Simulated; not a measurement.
# Scatterers in a linear Bi chain, part 4 of 5

Which defect blocks the current most, and in which spin?

DFT PBEsol, plane waves, PAW; relaxation of a chain's period (the session's first sound run).

So far, transmission at the energy nearest the Fermi level, one spin: step 5 (transmission, 14 atoms, defect HH set into the chain) 0.752.

### Step 7. Relaxation of the scattering region, 16 atoms, defect CCCC set into the chain

This step: DFT PBEsol, plane waves, PAW; relaxation of a junction in a chain, ends held.

System of this step: linear Bi chain, CCCC set into the chain. The cell holds 16 atoms: 12 Bi and 4 C. Its edges and angles: a = 7.500 Å, b = 7.500 Å, c = 39.149 Å, α = 90.0°, β = 90.0°, γ = 90.0°. Regions: held atoms, 7 atoms (7 Bi); free atoms, 9 atoms (5 Bi and 4 C). Vacuum lies along a and b. The structure's axis is c.

9 atoms at the defect are free to relax, while 7 stay where the perfect chain has them, so that the ends still repeat as a lead.

The input, input.yaml:

```yaml
crystal:
  lattice:
    - [7.5, 0.0, 0.0]
    - [0.0, 7.5, 0.0]
    - [0.0, 0.0, 39.1490220105]
  atoms:
    - { symbol: Bi, position: [0.5, 0.5, 0.0] }
    - { symbol: Bi, position: [0.5, 0.5, 0.072023557] }
    - { symbol: Bi, position: [0.5, 0.5, 0.144047115] }
    - { symbol: Bi, position: [0.5, 0.5, 0.216070672] }
    - { symbol: Bi, position: [0.5, 0.5, 0.28809423] }
    - { symbol: Bi, position: [0.5, 0.5, 0.360117787] }
    - { symbol: Bi, position: [0.5, 0.5, 0.432141344] }
    - { symbol: Bi, position: [0.5, 0.5, 0.639882213] }
    - { symbol: Bi, position: [0.5, 0.5, 0.71190577] }
    - { symbol: Bi, position: [0.5, 0.5, 0.783929328] }
    - { symbol: Bi, position: [0.5, 0.5, 0.855952885] }
    - { symbol: Bi, position: [0.5, 0.5, 0.927976443] }
    - { symbol: C, position: [0.5, 0.5, 0.486497747] }
    - { symbol: C, position: [0.5, 0.5, 0.518937893] }
    - { symbol: C, position: [0.5, 0.5, 0.55137804] }
    - { symbol: C, position: [0.5, 0.5, 0.583818186] }
kpoints:
  mp_grid: { grid: [1, 1, 2] }
scf:
  occupations: { method: fermi_dirac, width: 0.05 }
hamiltonian:
  xc: pbesol
relax:
  constraints: [{ sites: [0, 1, 2, 3, 9, 10, 11] }]
  f_tol: 0.03
  max_steps: 40
```

The run is started by

```bash
$ dft run input.yaml --threads 4 --pin off --max-ram 8192MiB --backend cpu --events-out ev --progress --plain --runs-dir out
```

Numbers of over 12 decimals in the logs are rounded to 6 here.

The log of the run:

```text
[...]
Crystal: 16 atoms, lattice volume = 2202.132 Å³
Basis set: ecut = 420 eV, 43163 PW (Γ), exchange–correlation on 108×108×540 points (8 copies of the dense FFT grid, shifted against one another)
Bands: 118, of which v1, the nominal top of the filled ones, is band 98 counted from 1 (97 counted from 0)
Symmetry: 8 space group operations
[...]
k-points: 2
[...]
SCF iter   1: F=—  HF=-147867.148552 eV  |F-HF|=—  |Δ(HF+E_count)|=         —  Δρ=2.59e-3  dr2=5.04e-1  ethr=1.77e-3  ⟨swp⟩=7.0  Hψ=903  notcnv=0  defer=3
[...]
SCF iter   6: F=-147867.118308 eV  HF=-147867.118308 eV  |F-HF|=2.53e-7  |Δ(HF+E_count)|=   4.28e-7  Δρ=8.19e-6  dr2=2.30e-6  ethr=1.15e-8  ⟨swp⟩=6.0  Hψ=916  notcnv=0
SCF 1 converged in 6 iterations: F = -147867.118308 eV  dr2 = 2.30e-6
[...]
relax step   1: F+E_penalty+E_count = -147867.11830821 eV  Δ(F+E_penalty+E_count) = +0.000e0 eV  max|allowed force component| = 4.201e0 eV/Å  Δτ_max = 0.0000 Å  (6 SCF iters, dr2 threshold 2.25e-5 eV, accepted)
[...]
SCF iter   5: F=-147867.303891 eV  HF=-147867.303903 eV  |F-HF|=1.24e-5  |Δ(HF+E_count)|=   4.55e-6  Δρ=2.52e-5  dr2=2.37e-5  ethr=5.10e-8  ⟨swp⟩=4.0  Hψ=1034  notcnv=0
SCF 2 converged in 5 iterations: F = -147867.303891 eV  dr2 = 2.37e-5
[...]
relax step   2: F+E_penalty+E_count = -147867.30389082 eV  Δ(F+E_penalty+E_count) = -1.856e-1 eV  max|allowed force component| = 7.044e-1 eV/Å  Δτ_max = 0.0808 Å  (5 SCF iters, dr2 threshold 1.00e-4 eV, accepted)
SCF iter   1: F=—  HF=-147867.312321 eV  |F-HF|=—  |Δ(HF+E_count)|=         —  Δρ=5.94e-4  dr2=1.18e-2  ethr=1.74e-4  ⟨swp⟩=4.0  Hψ=440  notcnv=0  defer=14
[...]
SCF iter   4: F=-147867.309278 eV  HF=-147867.309282 eV  |F-HF|=4.01e-6  |Δ(HF+E_count)|=   8.05e-6  Δρ=1.20e-5  dr2=6.86e-6  ethr=1.58e-8  ⟨swp⟩=4.0  Hψ=977  notcnv=0
SCF 3 converged in 4 iterations: F = -147867.309278 eV  dr2 = 6.86e-6
relax step   3: F+E_penalty+E_count = -147867.30927783 eV  Δ(F+E_penalty+E_count) = -5.387e-3 eV  max|allowed force component| = 9.928e-2 eV/Å  Δτ_max = 0.0429 Å  (4 SCF iters, dr2 threshold 3.10e-5 eV, accepted)
[...]
relax step   4: F+E_penalty+E_count = -147867.31111855 eV  Δ(F+E_penalty+E_count) = -1.841e-3 eV  max|allowed force component| = 5.008e-2 eV/Å  Δτ_max = 0.0138 Å  (5 SCF iters, accepted)
[...]
relax step   5: F+E_penalty+E_count = -147867.31118242 eV  Δ(F+E_penalty+E_count) = -6.387e-5 eV  max|allowed force component| = 3.259e-2 eV/Å  Δτ_max = 0.0024 Å  (4 SCF iters, accepted)
SCF iter   1: F=—  HF=-147867.311230 eV  |F-HF|=—  |Δ(HF+E_count)|=         —  Δρ=2.72e-5  dr2=1.99e-5  ethr=1.73e-8  ⟨swp⟩=4.0  Hψ=542  notcnv=0  defer=14
[...]
SCF iter   4: F=-147867.311196 eV  HF=-147867.311196 eV  |F-HF|=5.33e-9  |Δ(HF+E_count)|=   2.40e-8  Δρ=6.84e-7  dr2=1.49e-8  ethr=5.10e-11  ⟨swp⟩=5.5  Hψ=909  notcnv=0
SCF 6 converged in 4 iterations: F = -147867.311196 eV  dr2 = 1.49e-8
relax step   6: F+E_penalty+E_count = -147867.31119580 eV  Δ(F+E_penalty+E_count) = -1.337e-5 eV  max|allowed force component| = 3.186e-3 eV/Å  Δτ_max = 0.0007 Å  (4 SCF iters, accepted)
SCF converged after 4 iterations
Free energy (F): -147867.311196 eV
[...]
Internal energy: -147867.260438 eV  (E = F + TS)
E sigma→0 (E₀):  -147867.285817 eV
Entropy (-TS):   -0.050757 eV (-3.172 meV/atom)
Fermi energy:    -1.780058 eV
[...]
--- Forces (eV/Å), atoms counted from 1 ---
  atom   1  Bi     0.00000000     0.00000000    -0.48463986
  atom   2  Bi    -0.00000000     0.00000000     0.47133094
  atom   3  Bi     0.00000000     0.00000000    -0.25586896
  atom   4  Bi    -0.00000000     0.00000000    -0.05270936
  atom   5  Bi     0.00000000     0.00000000    -0.00087052
  atom   6  Bi     0.00000000     0.00000000     0.00128423
  atom   7  Bi    -0.00000000     0.00000000    -0.00065756
  atom   8  Bi    -0.00000000     0.00000000     0.00061633
  atom   9  Bi    -0.00000000     0.00000000    -0.00111014
  atom  10  Bi     0.00000000     0.00000000    -0.07242304
  atom  11  Bi     0.00000000     0.00000000     0.09322988
  atom  12  Bi     0.00000000     0.00000000     0.30198588
  atom  13  C      0.00000000     0.00000000     0.00299271
  atom  14  C     -0.00000000     0.00000000    -0.00199261
  atom  15  C      0.00000000     0.00000000     0.00209064
  atom  16  C      0.00000000     0.00000000    -0.00318612
  max |Σ_I F_I| component: 7.24e-5 eV/Å
--- Relaxed structure (6 steps of the walk, 6 accepted, 0 SCFs on fresh bases) ---
  F+E_penalty+E_count = -147867.31119580 eV   max|allowed force component| = 3.186e-3 eV/Å
  atoms:
    - { symbol: Bi, position: [0.5, 0.5, 0.0] }
    - { symbol: Bi, position: [0.5, 0.5, 0.072023557] }
    - { symbol: Bi, position: [0.5, 0.5, 0.144047115] }
    - { symbol: Bi, position: [0.5, 0.5, 0.216071] }
    - { symbol: Bi, position: [0.5, 0.5, 0.288484] }
    - { symbol: Bi, position: [0.5, 0.5, 0.358650] }
    - { symbol: Bi, position: [0.5, 0.5, 0.433762] }
    - { symbol: Bi, position: [0.5, 0.5, 0.638688] }
    - { symbol: Bi, position: [0.5, 0.5, 0.713700] }
    - { symbol: Bi, position: [0.5, 0.5, 0.783929328] }
    - { symbol: Bi, position: [0.5, 0.5, 0.855952885] }
    - { symbol: Bi, position: [0.5, 0.5, 0.927976] }
    - { symbol: C, position: [0.5, 0.5, 0.487390] }
    - { symbol: C, position: [0.5, 0.5, 0.519449] }
    - { symbol: C, position: [0.5, 0.5, 0.553010] }
    - { symbol: C, position: [0.5, 0.5, 0.585068] }
```

Elapsed: 39 s, on 4 threads of Arm Neoverse V1, shared host; peak memory 2.9 GiB; 2.5 min of CPU time.

Relaxation path:

```
step  energy less that of the first step (eV)  largest force component (eV/Å)
   1                                   0.0000                          4.2011
   2                                  -0.1856                          0.7044
   3                                  -0.1910                          0.0993
   4                                  -0.1928                          0.0501
   5                                  -0.1929                          0.0326
   6                                  -0.1929                          0.0032
```

The run keeps the 8 symmetry operations that it works with, so distortions that break them were not tested.

The atoms that moved most (Å):

```
atom     dx     dy      dz  length
 Bi9  0.000  0.000   0.070   0.070
 C15  0.000  0.000   0.064   0.064
 Bi7  0.000  0.000   0.063   0.063
 Bi6  0.000  0.000  -0.057   0.057
 C16  0.000  0.000   0.049   0.049
 Bi8  0.000  0.000  -0.047   0.047
 C13  0.000  0.000   0.035   0.035
 C14  0.000  0.000   0.020   0.020
```

Numbers from this step:

```
energy at zero smearing : -147867.2858 eV
```

The largest force component on a free atom ends at 0.003 eV/Å, under the limit of 0.03. The first C ends nearest to C at 1.26 Å and Bi at 2.10 Å.

### Step 8. The open system, 16 atoms, defect CCCC set into the chain

This step: DFT PBEsol, plane waves, PAW; transmission of a junction in a chain.

The transmission is computed for this geometry in the same way.

The input, input.yaml:

```yaml
crystal:
  lattice:
    - [7.5, 0.0, 0.0]
    - [0.0, 7.5, 0.0]
    - [0.0, 0.0, 39.1490220105]
  atoms:
    - { symbol: Bi, position: [0.5, 0.5, 0.0] }
    - { symbol: Bi, position: [0.5, 0.5, 0.072023557] }
    - { symbol: Bi, position: [0.5, 0.5, 0.144047115] }
    - { symbol: Bi, position: [0.5, 0.5, 0.216070672] }
    - { symbol: Bi, position: [0.5, 0.5, 0.288483783] }
    - { symbol: Bi, position: [0.5, 0.5, 0.3586500579] }
    - { symbol: Bi, position: [0.5, 0.5, 0.4337616044] }
    - { symbol: Bi, position: [0.5, 0.5, 0.6386882512] }
    - { symbol: Bi, position: [0.5, 0.5, 0.713699536] }
    - { symbol: Bi, position: [0.5, 0.5, 0.783929328] }
    - { symbol: Bi, position: [0.5, 0.5, 0.855952885] }
    - { symbol: Bi, position: [0.5, 0.5, 0.927976443] }
    - { symbol: C, position: [0.5, 0.5, 0.4873900834] }
    - { symbol: C, position: [0.5, 0.5, 0.5194489414] }
    - { symbol: C, position: [0.5, 0.5, 0.5530102534] }
    - { symbol: C, position: [0.5, 0.5, 0.5850679555] }
kpoints:
  mp_grid: { grid: [1, 1, 4] }
scf:
  occupations: { method: fermi_dirac, width: 0.05 }
hamiltonian:
  xc: pbesol
output:
  transmission:
    e_range: [-2, 2]
    de: 0.035
    kmesh: [1, 1]
    reduced_basis: true
    leads: [[11, 0]]
  dos: { projected: true, e_range: [-4, 3] }
  write_potential: true
  write_density: true
  volumetric_format: npy
```

The log of the run:

```text
[...]
Crystal: 16 atoms, lattice volume = 2202.132 Å³
Basis set: ecut = 420 eV, 43163 PW (Γ)
Bands: 118, of which v1, the nominal top of the filled ones, is band 98 counted from 1 (97 counted from 0)
Symmetry: 8 space group operations
[...]
k-points: 3 of 4 (time reversal used)
[...]
SCF iter   1: F=—  HF=-147867.297002 eV  |F-HF|=—  |Δ(HF+E_count)|=         —  Δρ=2.28e-3  dr2=2.81e-1  ethr=1.77e-3  ⟨swp⟩=7.0  Hψ=1379  notcnv=0  defer=1
[...]
SCF iter   8: F=-147867.283023 eV  HF=-147867.283023 eV  |F-HF|=4.67e-8  |Δ(HF+E_count)|=   8.77e-8  Δρ=9.89e-7  dr2=2.74e-8  ethr=5.10e-11  ⟨swp⟩=14.3  Hψ=1168  notcnv=0
SCF 1 converged in 8 iterations: F = -147867.283023 eV  dr2 = 2.74e-8
[...]
transmission: 49 of 294 steps passed
transmission: 98 of 294 steps passed
[...]
transmission: 294 of 294 steps passed
[...]
SCF converged after 8 iterations
Free energy (F): -147867.283023 eV
[...]
Internal energy: -147867.185107 eV  (E = F + TS)
E sigma→0 (E₀):  -147867.234065 eV
Entropy (-TS):   -0.097916 eV (-6.120 meV/atom)
Fermi energy:    -1.784781 eV
[...]
--- Band table (eV) ---
  k-point 0: bands = [... 94 lower, -2.0454, -1.9920, -1.9920, -1.9473, -1.9473, -1.2726, -1.2726, -1.1078, ... 16 higher]
  k-point 1: bands = [... 94 lower, -2.1394, -2.1394, -2.0345, -1.7865, -1.7865, -1.4045, -1.4045, -0.9854, ... 16 higher]
  k-point 2: bands = [... 94 lower, -2.2474, -2.2474, -2.0236, -1.6206, -1.6206, -1.5709, -1.5709, -0.8791, ... 16 higher]
--- Transmission ---
  basis      : 497 plane waves across, 49 finite elements along
  points     : 1, standing for a mesh of 1 x 1
[...]
filled         : 57.3 meV under the level at which it is neutral
    channels       : 3.000000e0 a spin
[...]
junction   : crystal 0 to crystal 0, 0.70 to 37.03 Å
    transmission   : 1.973777e0 a spin
[...]
conductance    : 2.7149e14 S/m² at 300 K (2.7147e14 on every other energy)
[...]
resistance     : 1.2635e-3 Ω µm² beyond half of each lead's own
```

Run time: 60 s. Hardware: 4 threads; peak memory 3.1 GiB; 3.6 min of CPU time.

Numbers from this step:

```
energy at zero smearing                                      : -147867.2341 eV
transmission at the energy nearest the Fermi level, one spin : 1.974
step of the lead's Hamiltonian                               : 39.2 meV
conductance of the junction                                  : 1.971 G₀
```

Transmission, one spin against energy, zero at the Fermi level:

```
energy (eV)  transmission, one spin
     -2.000                 0.00125
     -1.895                 0.00120
     -1.790                 0.00115
     -1.685                 0.00110
     -1.615                 0.00107
     -1.510                   0.153
     -1.405                   0.233
     -1.300                   0.261
     -1.195                   0.299
     -1.090                   0.373
     -0.985                   0.485
     -0.915                   0.575
     -0.810                   0.727
     -0.705                   0.900
     -0.600                    1.11
     -0.495                    1.36
     -0.390                    1.61
     -0.285                    1.81
     -0.215                    1.90
     -0.110                    1.96
     -0.005                    1.97
      0.100                    1.96
      0.205                    1.91
      0.310                    1.80
      0.415                    1.64
      0.485                    1.52
      0.590                    1.33
      0.695                    1.17
      0.800                    1.04
      0.905                   0.944
      1.010                   0.872
      1.115                   0.817
      1.185                   0.784
      1.290                   0.738
      1.395                   0.689
      1.500                   0.634
      1.605                   0.570
      1.710                   0.490
      1.815                   0.378
      1.885                   0.268
```

The open channels of the lead, one spin by energy, zero at the Fermi level:

```
energy (eV)  open channels of the lead, one spin
     -2.000                                    1
     -1.790                                    1
     -1.615                                    1
     -1.405                                    3
     -1.195                                    3
     -0.985                                    3
     -0.810                                    3
     -0.600                                    3
     -0.390                                    3
     -0.215                                    3
     -0.005                                    3
      0.205                                    3
      0.415                                    3
      0.590                                    3
      0.800                                    3
      1.010                                    3
      1.185                                    3
      1.395                                    3
      1.605                                    3
      1.815                                    3
```

Projected DOS an atom over height of the atomic layer and energy from the Fermi level. Layers: Bi Bi Bi Bi Bi Bi Bi C C C C Bi Bi Bi Bi Bi (hydrogen named only where alone); broadened by a Gaussian of 0.15 eV, since few k-points sample the long cell.

Values in states/eV, 22 rows by 16 columns, each cell a mean:
```
1.00 1.01 0.57 0.62 1.17 1.30 0.56 0.13 0.11 0.11 0.13 0.56 1.27 1.15 0.62 0.56
1.42 1.43 0.79 0.81 0.98 1.65 0.74 0.25 0.12 0.12 0.25 0.73 1.63 0.96 0.80 0.79
0.68 0.68 1.29 0.90 0.39 1.18 0.95 0.19 0.15 0.15 0.19 0.97 1.20 0.39 0.88 1.30
0.56 0.55 0.89 0.76 0.38 0.73 0.99 0.14 0.15 0.16 0.14 1.01 0.74 0.38 0.75 0.89
0.85 0.82 0.46 1.01 0.59 0.53 1.29 0.17 0.19 0.20 0.17 1.32 0.52 0.60 1.01 0.44
0.78 0.78 0.77 0.76 0.89 0.54 1.40 0.20 0.21 0.20 0.20 1.35 0.56 0.87 0.75 0.78
0.97 0.99 1.33 0.83 1.26 0.94 1.58 0.30 0.22 0.21 0.31 1.53 0.95 1.24 0.81 1.35
1.03 1.06 1.23 1.00 1.14 1.01 1.59 0.28 0.20 0.20 0.28 1.57 1.00 1.14 0.95 1.27
1.09 1.06 0.68 1.45 0.48 1.10 1.27 0.15 0.16 0.16 0.15 1.30 1.12 0.48 1.44 0.66
0.92 0.90 1.39 1.10 0.52 1.56 0.93 0.12 0.12 0.13 0.11 0.96 1.58 0.51 1.10 1.38
1.57 1.56 1.53 0.96 1.67 2.12 0.67 0.13 0.10 0.10 0.13 0.66 2.07 1.58 0.92 1.53
2.64 2.66 2.05 2.47 3.37 2.39 0.51 0.24 0.08 0.08 0.23 0.50 2.35 3.35 2.46 2.00
1.69 1.69 1.53 1.67 1.67 0.96 0.19 0.14 0.03 0.03 0.13 0.19 1.00 1.77 1.77 1.56
0.18 0.18 0.16 0.15 0.13 0.09 0.20 0.56 0.18 0.18 0.56 0.20 0.09 0.14 0.17 0.17
0.01 0.01 0.03 0.05 0.05 0.12 0.90 2.66 0.88 0.87 2.66 0.91 0.12 0.05 0.05 0.03
0.11 0.12 0.33 0.50 0.37 0.22 0.55 1.47 0.46 0.45 1.47 0.56 0.22 0.37 0.49 0.33
0.12 0.13 0.36 0.54 0.40 0.18 0.12 0.19 0.03 0.03 0.19 0.13 0.18 0.40 0.53 0.35
0.02 0.02 0.05 0.07 0.05 0.02 0.01 0.02 0.00 0.00 0.02 0.01 0.02 0.05 0.07 0.05
0.26 0.26 0.21 0.14 0.06 0.02 0.03 0.04 0.00 0.00 0.04 0.03 0.02 0.06 0.14 0.21
0.80 0.80 0.65 0.42 0.18 0.07 0.10 0.11 0.01 0.01 0.12 0.10 0.07 0.18 0.42 0.65
0.26 0.26 0.21 0.14 0.06 0.02 0.03 0.04 0.00 0.00 0.04 0.03 0.02 0.06 0.14 0.21
0.01 0.01 0.01 0.00 0.00 0.00 0.00 0.00 0.00 0.00 0.00 0.00 0.00 0.00 0.00 0.01
```
Columns: height of the atomic layer (Å) from 0 to 36.3 (not evenly spaced); rows upwards: energy from the Fermi level (eV) from -3.98 to 1.47.

The conductance is 1.97 G₀, with 3 channels a spin open in the lead. The lead's Hamiltonian steps by 39.2 meV, which the program calls too much for a lead.

(Part 4 of 5 ends here.)

[Logs are printed without paths, hosts, clocks, repeated set-up lines and the standing remarks that a program may print on its own settings, such as how far it seeks lower states.]

[Hosts, paths, dates, database ids (printed as entryN), source tags and the programs' standing remarks are cut or masked in the printed files.]
